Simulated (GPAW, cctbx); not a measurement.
# Reading charge transfer from structure factors

SrMgTiAl6Sn, P4mm (no. 99), a = 4.1694 Å, b = 4.1694 Å, c = 12.7429 Å, α = 90.00°, β = 90.00°, γ = 90.00°.

```csv
atom,mult.,x,y,z
Sn1,1,1/2,1/2,0.1078
Sr1,1,0,0,0.9919
Ti1,1,0,0,0.3997
Al1,1,1/2,1/2,0.8841
Al2,1,0,0,0.6091
Al3,2,0,1/2,0.7525
Al4,2,1/2,0,0.2630
Mg1,1,1/2,1/2,0.4758
```

The cell comes from substitution in a known structure type and wasn't matched to any measured phase.

Absolute values of the static structure factors of the conventional cell from DFT (PBE, GPAW) against free spherical atoms, in electrons:

| hkl | d (Å) | free atoms | crystal |
| --- | --- | --- | --- |
| 001 | 12.743 | 52.20 | 52.23 |
| 002 | 6.371 | 24.63 | 24.34 |
| 003 | 4.248 | 42.03 | 42.17 |
| 100 | 4.169 | 3.00 | 2.72 |
| 101 | 3.963 | 30.42 | 30.68 |
| 102 | 3.489 | 44.69 | 44.74 |
| 004 | 3.186 | 7.75 | 7.94 |
| 103 | 2.975 | 79.87 | 79.96 |
| 110 | 2.948 | 80.19 | 80.10 |
| 111 | 2.872 | 48.22 | 48.30 |

**Question.** Which way does charge move, and which reflections show it best?

Project each element's phase sum on the total phase. At low angle |F| should rise if density moves to atoms that scatter in phase and fall if it moves to atoms that scatter against it.

| hkl | Sn in phase | Sr in phase | Ti in phase | Al in phase | Mg in phase | change (e) | (%) |
| --- | --- | --- | --- | --- | --- | --- | --- |
| 001 | +1.0 | +0.8 | -0.4 | -0.8 | -0.8 | +0.03 | +0.1 |
| 002 | +0.8 | +0.7 | -0.4 | -3.1 | +0.5 | -0.29 | -1.2 |
| 003 | +0.7 | +0.2 | +1.0 | -1.5 | +0.1 | +0.14 | +0.3 |
| 100 | +1.0 | -1.0 | -1.0 | 0.0 | +1.0 | -0.28 | -9.5 |
| 101 | +1.0 | -0.7 | +0.2 | +1.1 | -0.6 | +0.25 | +0.8 |
| 102 | +0.8 | +0.5 | +1.0 | -1.7 | -0.7 | +0.04 | +0.1 |
| 004 | -0.3 | +0.5 | -1.0 | +2.0 | +0.1 | +0.19 | +2.5 |
| 103 | +0.8 | +1.0 | -0.1 | +1.0 | +1.0 | +0.09 | +0.1 |

Low-angle reflections that set elements apart and change by more than 0.05 e: 002, 003, 100, 101, 004 and 103. The real-space density gives Voronoi charges Sn -0.11, Sr +0.17, Ti -0.09, Al -0.04, Mg +0.27 e. The signs that these charges predict hold for 002, 003, 100 and 101 and fail for 004 and 103, so the simple rule can't give the direction here. The reflections see the density near the nuclei and the atoms' change of size and shape; Voronoi cells count what crosses the midplanes.

Measured cost of the runs behind these results (SrMgTiAl6Sn), on shared hosts:

| program | run | level | atoms | k-mesh | cutoff | hardware | wall time |
| --- | --- | --- | --- | --- | --- | --- | --- |
| GPAW | relaxation | PBE | 10 | 4×4×2 | 570 eV | 4 MPI ranks of Arm Neoverse V2 | 13 min |
| GPAW | SCF and density | PBE | 10 | 6×6×2 | 450 eV | 4 MPI ranks of Arm Neoverse V2 | 32 s |
| cctbx | structure factors | – | – | – | – | 1 thread of Arm Neoverse V2 | 0.27 s |

Each time is that of one step. Some steps read the files of earlier runs, which need not all be listed here.

[Outputs are excerpts: Python notices, other lines and further rows are left out; steps that failed or that the build refused (PBEsol, TPSS) are not shown.]

[Logs are printed without paths, hosts, clocks, repeated set-up lines and the standing remarks that a program may print on its own settings, such as how far it seeks lower states.]
